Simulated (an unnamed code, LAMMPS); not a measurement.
# Aqueous K+ and HSO4-, 2.1 mol of salt per kg of water at 300 K (173 atoms): cheaper and dearer calculations compared, part 3 of 3

Aim: see how far forces, energy, pressure and gap of aqueous K+ and HSO4-, 2.1 mol of salt per kg of water at 300 K (173 atoms) move when the settings change, and what each change costs. A setting counts as converged where the r.m.s. difference of forces stays under 1 % of the r.m.s. force.

unnamed code; Kohn-Sham DFT, PBE+D3(BJ), PAW (set soft_2), plane waves.

The cell: 61 O, 2 S, 108 H and 2 K. The network of contacts between molecules at the start is that of the classical potential that made the cell. The concentration wasn't checked against solubility and may exceed it. The density was typed from a rule of thumb and may lie off the real one at this temperature. Only the Γ point is sampled in the main run, in a cell whose shortest periodic width is 12 Å.

So far. Step 6 (Functional r2SCAN+D3(BJ) (500 eV)): Forces differ from the reference by 275 meV/Å r.m.s., 48 % of their size; the pressure by -2.1 GPa and the gap by +0.60 eV. It took 76 s and 9 cycles; the reference's time can't be set against it, since the two runs asked for unlike analyses. Step 7 (Cutoff 500 eV): Forces differ from the reference by 5.7 meV/Å r.m.s., 1.00 % of their size, within a tolerance of 1 %; the energy by -4.0 meV/atom and the pressure by -0.028 GPa.

### 9. What the reference run shows (continued)

Electrostatic potential energy in the bc plane at fractional x = 0.231, with atoms of S and O and H and K within 0.2 Å of it. With pseudopotentials it is smooth inside the atoms' cores, unlike the true potential.

Values in eV, 13 rows by 16 columns, each cell a mean:
```
  0   3  -9 -24   1   4   3   0  -9  -2   4   4   3   4   2  -2
  3   4   3   0  -3  -5   1   0 -10  -6   4   3   2   3  -2  -2
  1   3   4   4  -6 -17   2   4   3   0  -1   4   5   3 -11  -3
-29  -7   3   4   3   2   4   5  -4 -32 -11   4   5  -2 -34 -31
-34 -10   3   4   4   3   0   1   0 -14   1   3   4   4  -1 -25
-29   2   4   4   3  -4 -30 -27  -1   4   5   3   3   3   3 -27
 -3   4   4   4   3  -2 -25 -22   0   4   5   4   2   2   4  -2
  5   4   3   3   4   4   2   3  -2  -3   3   4   2   3   5   5
  5   4   1   2   3   5   5   5 -21 -25   2   5   5   5   5   5
  5   5   3   3   4   5   6   5   3   2   5   5   6   5   5   5
  5   5   2   3   5   5   5   5   5   5   4   2   5   6   5   5
  4   3  -6   2   5   5   5   4   4   2  -3 -18   3   4   4   4
  3   2 -28  -7   4   4   4   3   3   2   4   4   4   4   4   4
```
Columns run along b (12.0 Å; values clipped at the 3rd and 97th percentile), rows up along c (12.0 Å). Atoms in or near the plane, at fractional coordinates: S at (0.01, 0.68), O at (0.90, 0.74), O at (0.99, 0.56), H at (0.55, 0.91), H at (0.70, 0.12), O at (0.59, 0.70), H at (0.16, 0.06), H at (0.21, 0.94), K at (0.43, 0.54).

Mean Löwdin charges: H +0.39, K +0.86, O -0.70, S +2.53 e (they miss 1.2 % of the electrons, so they add up to more than the cell's charge). The largest share in the top eV of filled states is O p (99 % of the projected weight), and in the lowest eV of empty states H s (59 % of the projected weight).

### 10. Structure statistics

These statistics describe the geometry on which the runs were made.

Density 1.17 g/cm³, 10.06 Å³ an atom.

Pair distribution functions g(r), in bins of 0.2 Å:

| r (Å) | total | H-H | H-O | H-K | H-S | O-O | O-K |
| --- | --- | --- | --- | --- | --- | --- | --- |
| 0.90 | 2.73 | 0.00 | 6.20 | 0.00 | 0.00 | 0.00 | 0.00 |
| 1.10 | 2.29 | 0.00 | 5.20 | 0.00 | 0.00 | 0.00 | 0.00 |
| 1.30 | 0.00 | 0.00 | 0.00 | 0.00 | 0.00 | 0.00 | 0.00 |
| 1.50 | 0.27 | 0.00 | 0.22 | 0.00 | 0.00 | 0.00 | 0.00 |
| 1.70 | 1.48 | 2.50 | 1.15 | 0.00 | 0.00 | 0.00 | 0.00 |
| 1.90 | 0.61 | 0.42 | 1.01 | 0.00 | 0.00 | 0.00 | 0.00 |
| 2.10 | 0.53 | 0.67 | 0.57 | 0.00 | 1.49 | 0.00 | 0.00 |
| 2.30 | 0.72 | 1.35 | 0.30 | 0.00 | 0.00 | 0.54 | 0.00 |
| 2.50 | 0.73 | 1.23 | 0.30 | 0.00 | 1.53 | 0.76 | 0.00 |
| 2.70 | 0.93 | 1.12 | 0.47 | 0.42 | 1.33 | 1.97 | 2.27 |
| 2.90 | 0.84 | 0.71 | 0.64 | 1.53 | 1.16 | 1.82 | 2.66 |
| 3.10 | 1.03 | 0.69 | 1.29 | 0.96 | 0.68 | 1.14 | 3.56 |
| 3.30 | 1.17 | 0.81 | 1.56 | 2.89 | 0.00 | 0.88 | 1.03 |
| 3.50 | 1.22 | 1.10 | 1.48 | 1.03 | 1.04 | 0.70 | 0.00 |
| 3.70 | 1.18 | 1.20 | 1.19 | 1.39 | 0.71 | 1.18 | 0.43 |
| 3.90 | 1.00 | 1.04 | 0.99 | 1.89 | 1.48 | 0.76 | 1.10 |
| 4.10 | 1.06 | 1.34 | 0.85 | 0.57 | 1.14 | 1.02 | 0.00 |
| 4.30 | 0.99 | 0.95 | 0.97 | 0.68 | 1.39 | 1.23 | 1.22 |
| 4.50 | 0.96 | 0.98 | 0.93 | 0.80 | 1.12 | 1.01 | 1.12 |
| 4.70 | 0.97 | 0.99 | 0.95 | 0.87 | 0.88 | 1.06 | 0.51 |
| 4.90 | 0.95 | 1.01 | 0.98 | 0.13 | 0.66 | 0.76 | 1.16 |
| 5.10 | 1.02 | 0.97 | 1.05 | 1.10 | 0.87 | 1.16 | 0.88 |
| 5.30 | 0.99 | 0.87 | 1.10 | 1.02 | 0.91 | 0.91 | 1.62 |
| 5.50 | 1.00 | 0.98 | 0.98 | 1.27 | 1.17 | 1.05 | 1.50 |
| 5.70 | 0.95 | 0.98 | 0.92 | 0.99 | 0.88 | 0.95 | 1.23 |
| 5.90 | 0.99 | 1.02 | 0.98 | 1.19 | 1.20 | 0.88 | 1.31 |

Bonds by pair of elements; cutoffs follow the first minimum of g(r), held within bounds set by covalent radii, and pairs that aren't listed don't count as bonded:

| pair A-B | cutoff (Å) | bonds | mean length (Å) | spread (Å) | shortest (Å) | B about A | A about B |
| --- | --- | --- | --- | --- | --- | --- | --- |
| H-O | 1.21 | 108 | 1 | 0.002 | 0.986 | 1 | 1.77 |
| O-K | 3.52 | 15 | 3.01 | 0.192 | 2.73 | 0.246 | 7.5 |
| O-S | 1.98 | 8 | 1.47 | 0.061 | 1.41 | 0.131 | 4 |

How many atoms have how many bonded neighbours:

| element | mean | 1 | 2 | 3 | 4 | 6 | 9 |
| --- | --- | --- | --- | --- | --- | --- | --- |
| H | 1 | 108 | 0 | 0 | 0 | 0 | 0 |
| K | 7.5 | 0 | 0 | 0 | 0 | 1 | 1 |
| O | 2.15 | 5 | 42 | 14 | 0 | 0 | 0 |
| S | 4 | 0 | 0 | 0 | 2 | 0 | 0 |

Hydrogen bonds between water molecules (O–O under 3.5 Å, H–O···O angle under 30°):

| hydrogen bonds to other water | molecules |
| --- | --- |
| 0 | 0 |
| 1 | 4 |
| 2 | 8 |
| 3 | 20 |
| 4 | 19 |
| 5 | 2 |

First shells of the ions:

| ion | count | shell | mean number |
| --- | --- | --- | --- |
| K | 2 | water O within 3.6 A | 7 |

By these cutoffs all H atoms have 1, 50 % of K atoms have 6 and as many 9, 69 % of O atoms have 2 and all S atoms have 4 bonded neighbours. The 53 water molecules hold 3.13 hydrogen bonds each to other water on average, with a mean O–O distance of 2.83 Å. Ion shells in this frame: K 7.0 (water O within 3.6 Å).

Local excerpt of 12 atoms (numbers count through the whole input) about S8, which bears the longest force; x, y, z are measured from there.

| atom | x | y | z | distance (Å) | bonds | Löwdin charge (e) | Fx | Fy | Fz (eV/Å) |
| --- | --- | --- | --- | --- | --- | --- | --- | --- | --- |
| S8 | 0.00 | 0.00 | 0.00 | 0.00 | 4 | 2.53 | -0.70 | 3.11 | -0.69 |
| O11 | 1.39 | -0.22 | -0.03 | 1.41 | 1 | -0.74 | 2.35 | -1.59 | 0.33 |
| O10 | -0.77 | -0.70 | -0.97 | 1.43 | 1 | -0.79 | -1.38 | -2.35 | -1.34 |
| O9 | -0.63 | 0.10 | 1.31 | 1.46 | 2 | -0.77 | -0.46 | -0.79 | 1.39 |
| O7 | -0.15 | 1.48 | -0.56 | 1.59 | 2 | -0.70 | -0.34 | 0.97 | -0.19 |
| H12 | 0.22 | 2.01 | 0.19 | 2.03 | 1 | 0.39 | 0.46 | 0.65 | -0.01 |
| H101 | -2.23 | -0.86 | 0.91 | 2.56 | 1 | 0.39 | 0.00 | -0.59 | 1.39 |
| H63 | 0.35 | -0.14 | 2.65 | 2.68 | 1 | 0.38 | -0.04 | 0.03 | 0.63 |
| H168 | 0.78 | 0.18 | -2.70 | 2.82 | 1 | 0.41 | 1.12 | -0.34 | -0.66 |
| H35 | 2.93 | -0.15 | 0.25 | 2.95 | 1 | 0.39 | 0.58 | 0.10 | 0.76 |
| H150 | 0.25 | -2.81 | -1.14 | 3.04 | 1 | 0.40 | 1.07 | -0.81 | 0.18 |
| H170 | -1.34 | -0.91 | -2.69 | 3.14 | 1 | 0.38 | -0.52 | 0.39 | -0.78 |

The column of bonds counts only the pairs H-O within 1.21 Å, O-K within 3.52 Å, O-S within 1.98 Å; other neighbours, such as metal atoms beside each other in a compound, aren't counted, and periodic images can show an atom twice.

### 11. Results

- free energy per atom: -238.3567 eV/atom
- pressure: -1.364 GPa
- r.m.s. force component: 0.5742 eV/Å
- gap (highest filled to lowest empty level): 4.284 eV
- wall time of the 5 DFT runs: 9.5 min

**Reading.** Tightening the reference moves its forces by 1.00 % with a cutoff of 500 eV and 0.089 % with the k-mesh 2×2×2, within the tolerance. Among the changes of functional, dispersion, potentials or spin set against this reference, functional r2SCAN+D3(BJ) (500 eV) moves the forces most, by 275 meV/Å r.m.s. (48 %).

The highest filled and lowest empty levels differ by 4.28 eV (at Γ alone); a semilocal functional tends to put such gaps too low. In a disordered cell it changes from sample to sample and from frame to frame. Counting bonds as in the table, all H atoms have 1, 50 % of K atoms have 6 and as many 9, 69 % of O atoms have 2 and all S atoms have 4 bonded neighbours. The 53 water molecules hold 3.13 hydrogen bonds each to other water on average, with a mean O–O distance of 2.83 Å.

**Limits.** The force components of 0.57 eV/Å r.m.s. hold both thermal displacement and the mismatch between the potential that made the cell and DFT, above all in bond lengths inside molecules. The pressure of a single frame lacks the kinetic term.

Measured cost of this study's runs, whether or not they are used above (K2H108S2O61, 173 atoms), on shared hosts:

| program | run | level | k-mesh | cutoff | hardware | runs | wall time |
| --- | --- | --- | --- | --- | --- | --- | --- |
| unnamed code | SCF and DOS | PBE+D3(BJ) | 1×1×1 | 420 eV | 4 threads of Arm Neoverse V1 | 1 | 34 s |
| unnamed code | SCF and DOS | r2SCAN+D3(BJ) | 1×1×1 | 500 eV | 4 threads of Arm Neoverse V1 | 2 | 75 to 76 s each |
| unnamed code | SCF and DOS | PBE+D3(BJ) | 2×2×2 | 420 eV | 4 threads of Arm Neoverse V1 | 1 | 5.8 min |
| unnamed code | SCF and DOS | PBE+D3(BJ) | 1×1×1 | 500 eV | 4 threads of Arm Neoverse V1 | 1 | 40 s |

[Logs are printed without paths, hosts, clocks, repeated set-up lines and the standing remarks that a program may print on its own settings, such as how far it seeks lower states.]

[Hosts, paths, dates, database ids (printed as entryN), source tags and the programs' standing remarks are cut or masked in the printed files.]
